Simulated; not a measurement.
# MoS2/WS2 (heterobilayer): the gap up the ladder of methods

What gap does each level of theory give for MoS2/WS2 (heterobilayer), and in what time?

Method: density functionals, hybrids and G0W0, plane waves, PAW.

Report form: the programs' logs are mostly left out.

In doubt: masses and optical values from hybrid runs of this build are listed as unsure (step 6), which bears on the screening that GW takes from such a start.

## 1. Set-up

The cell holds 6 atoms: 1 Mo, 4 S and 1 W. Cell: a = 3.116 Å, b = 3.116 Å, c = 41.200 Å, α = 90.0°, β = 90.0°, γ = 120.0°. Regions: layer 1 (MoS2), 3 atoms (1 Mo and 2 S); layer 2 (WS2), 3 atoms (1 W and 2 S). Vacuum lies along c.

The structure was relaxed with PBEsol-D3(BJ). The runs that relaxed it are not among those shown. Spin-orbit coupling is left out unless a step names it. The default PAW set here is soft_1. Its files were made with PBE; for other functionals the partial waves and projectors stay those of PBE. The Coulomb interaction is cut off across the vacuum.

## 2. PBEsol on the 9×9×1 mesh

Levels along a band path and on the mesh show where this functional puts the band edges.

This step: DFT, PBEsol, plane waves, PAW.

The input, input.yaml:

```yaml
crystal:
  lattice:
    - [3.1163843718, 0.0, 0.0]
    - [-1.5581921859, 2.6988680339, 0.0]
    - [0.0, 0.0, 41.2]
  atoms:
    - { symbol: Mo, position: [0.3333333333, 0.6666666667, 0.4284835154] }
    - { symbol: S, position: [0.6666666667, 0.3333333333, 0.4664004256] }
    - { symbol: S, position: [0.6666666667, 0.3333333333, 0.3905485319] }
    - { symbol: W, position: [0.6666666667, 0.3333333333, 0.5712424273] }
    - { symbol: S, position: [0.3333333333, 0.6666666667, 0.6094514681] }
    - { symbol: S, position: [0.3333333333, 0.6666666667, 0.5330469004] }
  periodic: [true, true, false]
kpoints:
  mp_grid: { grid: [9, 9, 1] }
  band_path:
    path:
      - [0, 0, 0]
      - [0.5, 0, 0]
      - [0.3333333333333, 0.3333333333333, 0]
      - [0, 0, 0]
    npoints: 10
hamiltonian:
  xc: pbesol
  pseudopotentials: { kind: paw, paw: { folder: "./paw" } }
scf:
  occupations: { method: fermi_dirac, width: 0.02 }
  n_extra_bands: 6
output:
  eigenvalues: true
  write_density: true
  write_potential: true
  elf: true
  volumetric_format: npy
```

Started as:

```
$ dft run input.yaml --threads 3 --pin off --max-ram 92160MiB --backend cuda --events-out ev --progress --plain --runs-dir out --devices 1 --max-vram 13GiB
```

Wall time 17 s (1 × NVIDIA H100 80GB HBM3 (shared by 6 runs) with 3 threads of AMD EPYC 7R13 (Zen 3), shared host); peak memory 1 GiB.

Numbers from this step:

```yaml
filled_bands: 26
gap: 1.080 eV
valence_top_at: Γ
conduction_bottom_at: k = (0.167, 0.167, 0.000)
least_direct_gap: 1.703 eV
cell_height: 41.20 Å
thickness_between_outer_atoms: 9.019 Å
ionisation_potential_top_face: 5.214 eV
electron_affinity_top_face: 4.134 eV
```

Over mesh and path the gap is 1.080 eV, from k = Γ to k = (0.167, 0.167, 0.000). The least direct gap found is 1.703 eV, at k = (0.333, 0.333, 0.000). On the 9×9×1 mesh alone the same run gives 1.170 eV, so that mesh misses an edge of PBEsol: 1.170 − 1.080 = +0.090 eV. The program's warnings for this run: pseudo functional mismatch; xc potential rough in thin density.

## 3. PBEsol+SOC on the 9×9×1 mesh

This run has two-component orbitals with spin-orbit coupling.

This step: DFT, PBEsol with spin-orbit coupling, plane waves, PAW.

input.yaml, the sections that differ from step 2:

```yaml
kpoints:
  mp_grid: { grid: [9, 9, 1] }
  band_path:
    path:
      - [0.0, 0.0, 0.0]
      - [0.5, 0.0, 0.0]
      - [0.3333333333, 0.3333333333, 0.0]
      - [0.1666666667, 0.1666666667, 0.0]
    npoints: 1
hamiltonian:
  xc: pbesol
  pseudopotentials: { kind: paw_fr, paw: { folder: "./paw" } }
scf:
  occupations: { method: fermi_dirac, width: 0.02 }
  n_extra_bands: 12
magnetization:
  noncollinear: true
  spin_orbit: true
# crystal, output: as in step 2
```

Elapsed: 20 s, on 1 × NVIDIA H100 80GB HBM3 (shared by 6 runs) with 3 threads; peak memory 1.2 GiB; 8.2 s of CPU time.

Numbers from this step:

```yaml
gap: 1.039 eV
valence_top_at: Γ
conduction_bottom_at: k = (0.167, 0.167, 0.000)
least_direct_gap: 1.510 eV
cell_height: 41.20 Å
thickness_between_outer_atoms: 9.019 Å
ionisation_potential_top_face: 5.201 eV
electron_affinity_top_face: 4.162 eV
```

Over mesh and listed points the gap is 1.039 eV, from k = Γ to k = (0.167, 0.167, 0.000). The least direct gap found is 1.510 eV, at k = (0.333, 0.333, 0.000). On the 9×9×1 mesh alone the same run gives 1.133 eV, so that mesh misses an edge of PBEsol+SOC: 1.133 − 1.039 = +0.094 eV. PBEsol+SOC against PBEsol: 1.039 − 1.080 = −0.041 eV, with the same mesh, set of files (read in its fully relativistic form for the spin-orbit run) and cutoff, and both edges at the same k points. The spin-orbit run sees mesh and listed points alone, so its gap is an upper bound: the coupling can move an edge off these points, the more so as this crystal has no centre of inversion, and the change over the zone, its sign included where it is small, is not known. The program's warnings for this run: pseudo functional mismatch; xc potential rough in thin density.

## 4. HSE06 on the 9×9×1 mesh

HSE06 mixes in a quarter of exact exchange at short range.

This step: DFT, HSE06, plane waves, PAW.

input.yaml, the sections that differ from step 3:

```yaml
hamiltonian:
  xc: hse06
  pseudopotentials: { kind: paw, paw: { folder: "./paw" } }
scf:
  occupations: { method: fixed }
  n_extra_bands: 6
output:
  eigenvalues: true
# crystal, kpoints: as in step 3
# magnetization: removed
```

Wall time 59 s (1 × NVIDIA H100 80GB HBM3 (shared by 6 runs) with 3 threads); peak memory 1.9 GiB; 61 s of CPU time.

Numbers from this step:

| Property | Result |
| --- | --- |
| gap | 1.679 eV |
| valence top at | Γ |
| conduction bottom at | k = (0.167, 0.167, 0.000) |
| least direct gap | 2.159 eV |
| ionisation potential (top face) | 5.599 eV |
| electron affinity (top face) | 3.920 eV |
| exact-exchange fraction | 0.25 |

Over mesh and listed points the gap is 1.679 eV, from k = Γ to k = (0.167, 0.167, 0.000). The least direct gap found is 2.159 eV, at k = (0.333, 0.333, 0.000). On the 9×9×1 mesh alone the same run gives 1.704 eV, so that mesh misses an edge of HSE06: 1.704 − 1.679 = +0.025 eV. HSE06 against PBEsol: 1.679 − 1.080 = +0.599 eV, with the same mesh, files and cutoff, and both edges at the same k points. The program's warnings for this run: metallic iterate.

## 5. G0W0@PBEsol, 9×9×1 mesh, 671 empty bands, screening to 90 eV

G0W0 replaces the xc potential by a self-energy built once from the orbitals of the start. Levels are corrected in the window of bands that the input names, at points of the mesh.

This step: G0W0 on PBEsol, plane waves, PAW.

Edit input.yaml of step 4 so:

```diff
@@ -15,11 +15,4 @@
   mp_grid: { grid: [9, 9, 1] }
-  band_path:
-    path:
-      - [0.0, 0.0, 0.0]
-      - [0.5, 0.0, 0.0]
-      - [0.3333333333, 0.3333333333, 0.0]
-      - [0.1666666667, 0.1666666667, 0.0]
-    npoints: 1
 hamiltonian:
-  xc: hse06
+  xc: pbesol
   pseudopotentials: { kind: paw, paw: { folder: "./paw" } }
@@ -27,4 +20,8 @@
   occupations: { method: fixed }
-  n_extra_bands: 6
-output:
-  eigenvalues: true
+  convergence: { dr2_threshold: 1.0e-10 }
+gw:
+  n_empty_bands: 671
+  ecut_chi: 90.0
+  qp_bands: [v2, c2]
+  qp_kpoints: band_edges
+  screening: { model: contour_deformation }
```

Run time: 1.7 min. Hardware: 1 × NVIDIA H100 80GB HBM3 (shared by 6 runs) with 3 threads; peak memory 3.2 GiB.

Numbers from this step:

| Property | Result |
| --- | --- |
| bands summed | 697 |
| plane waves in the screening matrix | 717 |
| G0W0 gap over the corrected points | 1.818 eV |
| k of the valence top | 0, 0, 0 |
| k of the conduction bottom | 0.1111, 0.2222, 0 |
| starting gap on the mesh | 1.170 eV |
| Z at the valence top | 0.7461 |
| Z at the conduction bottom | 0.7464 |
| least direct G0W0 gap over the corrected points | 2.478 eV |

Over 10 of 12 irreducible mesh points the G0W0 gap is 1.818 eV, from k = Γ to k = (0.111, 0.222, 0.000). The PBEsol gap of this run on the mesh is 1.170 eV. The two states that bound the G0W0 gap lie that far apart at the start, so the correction of the gap is 1.818 − 1.170 = +0.648 eV. The program's warnings for this run: eigensolver not converged; pseudo functional mismatch.

## 6. G0W0@HSE06, 9×9×1 mesh, 312 empty bands, screening to 54 eV

This step: G0W0 on HSE06, plane waves, PAW.

Edit input.yaml of step 5 so:

```diff
@@ -16,3 +16,3 @@
 hamiltonian:
-  xc: pbesol
+  xc: hse06
   pseudopotentials: { kind: paw, paw: { folder: "./paw" } }
@@ -20,6 +20,5 @@
   occupations: { method: fixed }
-  convergence: { dr2_threshold: 1.0e-10 }
 gw:
-  n_empty_bands: 671
-  ecut_chi: 90.0
+  n_empty_bands: 312
+  ecut_chi: 54
   qp_bands: [v2, c2]
```

Wall time 2.7 min (1 × NVIDIA H100 80GB HBM3 (shared by 6 runs) with 3 threads); peak memory 2.8 GiB.

This step gave:

| Property | Result |
| --- | --- |
| bands summed | 338 |
| plane waves in the screening matrix | 283 |
| G0W0 gap over the corrected points | 2.015 eV |
| k of the valence top | 0, 0, 0 |
| k of the conduction bottom | 0.1111, 0.2222, 0 |
| starting gap on the mesh | 1.704 eV |
| Z at the valence top | 0.7790 |
| Z at the conduction bottom | 0.7773 |
| least direct G0W0 gap over the corrected points | 2.650 eV |

Over 10 of 12 irreducible mesh points the G0W0 gap is 2.015 eV, from k = Γ to k = (0.111, 0.222, 0.000). The HSE06 gap of this run on the mesh is 1.704 eV. Other states bound it: the two that bound the G0W0 gap lie 1.773 eV apart in HSE06, so state for state the correction is 2.015 − 1.773 = +0.242 eV, while gap against gap it is 2.015 − 1.704 = +0.311 eV. G0W0@HSE06 against G0W0@PBEsol with 697 bands: 2.015 − 1.818 = +0.197 eV. The runs also differ in empty bands (671 and 312) and screening cutoff (eV) (90.0 and 54), so how much of this comes from the start alone is not known. The program's warnings for this run: metallic iterate.

## 7. The ladder

Each gap is the least one over the points named; times are wall times on shared hosts, not benchmarks. A G0W0 time includes the run's own self-consistent start. Runs with listed points see these and the mesh alone, so an edge that moves elsewhere is missed. Rows marked * are further runs, not shown as steps, whose inputs differ from the G0W0 step on the same start in the columns given; solver thresholds can differ too.

```tsv
level	mesh	files, cutoff	bands summed, screening	points	gap (eV)	valence top	conduction bottom	least direct gap (eV)	time
PBEsol	9×9×1	soft_1 PAW, 420 eV	-	mesh and path	1.080	Γ	(0.167, 0.167, 0.000)	1.703	17 s
PBEsol+SOC	9×9×1	soft_1 PAW, 420 eV	-	mesh and listed points	1.039	Γ	(0.167, 0.167, 0.000)	1.510	20 s
HSE06	9×9×1	soft_1 PAW, 420 eV	-	mesh and listed points	1.679	Γ	(0.167, 0.167, 0.000)	2.159	59 s
G0W0@PBEsol*	9×9×1	soft_1 PAW, 420 eV	304, 50 eV	10 of 12 irreducible mesh points	1.758	Γ	(0.111, 0.222, 0.000)	2.496	42 s
G0W0@PBEsol	9×9×1	soft_1 PAW, 420 eV	697, 90 eV	10 of 12 irreducible mesh points	1.818	Γ	(0.111, 0.222, 0.000)	2.478	1.7 min
G0W0@HSE06	9×9×1	soft_1 PAW, 420 eV	338, 54 eV	10 of 12 irreducible mesh points	2.015	Γ	(0.111, 0.222, 0.000)	2.650	2.7 min
```

## 8. What came out

| Quantity | Value |
| --- | --- |
| PBEsol, over mesh and path | 1.080 eV |
| PBEsol+SOC, over mesh and listed points | 1.039 eV |
| HSE06, over mesh and listed points | 1.679 eV |
| G0W0@PBEsol (697 bands, 9×9×1), over 10 of 12 irreducible mesh points | 1.818 eV |
| G0W0@HSE06, over 10 of 12 irreducible mesh points | 2.015 eV |
| known limits | finite bands, screening cutoff and k mesh; no spin-orbit coupling in G0W0 |

What this shows: The rows run from 1.039 eV (PBEsol+SOC) to 2.015 eV (G0W0@HSE06). They differ in bands and screening cutoff of G0W0 and the points over which the gap was sought as well as in level, so only pairs that share these are like for like. PBEsol+SOC against PBEsol: 1.039 − 1.080 = −0.041 eV, with the same mesh, set of files (read in its fully relativistic form for the spin-orbit run) and cutoff, and both edges at the same k points. The spin-orbit run sees mesh and listed points alone, so its gap is an upper bound: the coupling can move an edge off these points, the more so as this crystal has no centre of inversion, and the change over the zone, its sign included where it is small, is not known. HSE06 against PBEsol: 1.679 − 1.080 = +0.599 eV, with the same mesh, files and cutoff, and both edges at the same k points. G0W0@PBEsol (697 bands, 9×9×1) moves the gap of its own start on the mesh by 1.818 − 1.170 = +0.648 eV, between the same two levels. Over mesh and path, PBEsol puts the conduction bottom at k = (0.167, 0.167, 0.000), where no G0W0 correction was computed. The G0W0 gap over the whole zone is therefore not known from this run; at its settings it can only be equal to or under the 1.818 eV found, and no correction is carried over from another point. For the start itself the gap is 1.080 eV over mesh and path and 1.170 eV on the mesh of the G0W0 run. G0W0@HSE06 moves the gap of its own start on the mesh by 2.015 − 1.704 = +0.311 eV, with other states at the edges (they lie 1.773 eV apart at the start). Over mesh and listed points, HSE06 puts the conduction bottom at k = (0.167, 0.167, 0.000), where no G0W0 correction was computed. The G0W0 gap over the whole zone is therefore not known from this run; at its settings it can only be equal to or under the 2.015 eV found, and no correction is carried over from another point. For the start itself the gap is 1.679 eV over mesh and listed points and 1.704 eV on the mesh of the G0W0 run. What spin-orbit coupling does to the G0W0 levels was not computed, so no sum with the G0W0 gap is formed. For G0W0@PBEsol: from 304 bands and 50 eV to 697 bands and 90 eV the gap moves by 1.818 − 1.758 = +0.060 eV; bands and screening cutoff rise together, so their parts are not told apart. Two runs can't test a law of convergence, so the limit is not known. The other G0W0 rows are shown at one basis each (338 bands), so their distance from the limit is not known here. For G0W0@PBEsol (697 bands, 9×9×1): the program's warnings for this run: eigensolver not converged; pseudo functional mismatch. For G0W0@HSE06: the program's warnings for this run: metallic iterate. For the further run with 304 bands on the 9×9×1 mesh, the program warns: pseudo functional mismatch. The G0W0 runs are scalar-relativistic. No pair of G0W0 runs that differ in the mesh alone is shown (9×9×1 is a supercell whose nearest images lie 28 Å apart), so the error from the mesh is not known here. G0W0 is shown with one set of atomic data (soft_1 PAW), so the error from the files is not known here.

[Paths, hosts, dates, memory and timing lines, banners, echoed tables and standing remarks are left out of the program output.]

[Logs are printed without paths, hosts, clocks, repeated set-up lines and the standing remarks that a program may print on its own settings, such as how far it seeks lower states.]

[Runs of the session that timed out or met a known fault of the program may be left out.]

[Cells called generated may have been cut or substituted from an entry of the Crystallography Open Database or the Materials Project.]

[Hosts, paths, dates, database ids (printed as entryN), source tags and the programs' standing remarks are cut or masked in the printed files.]
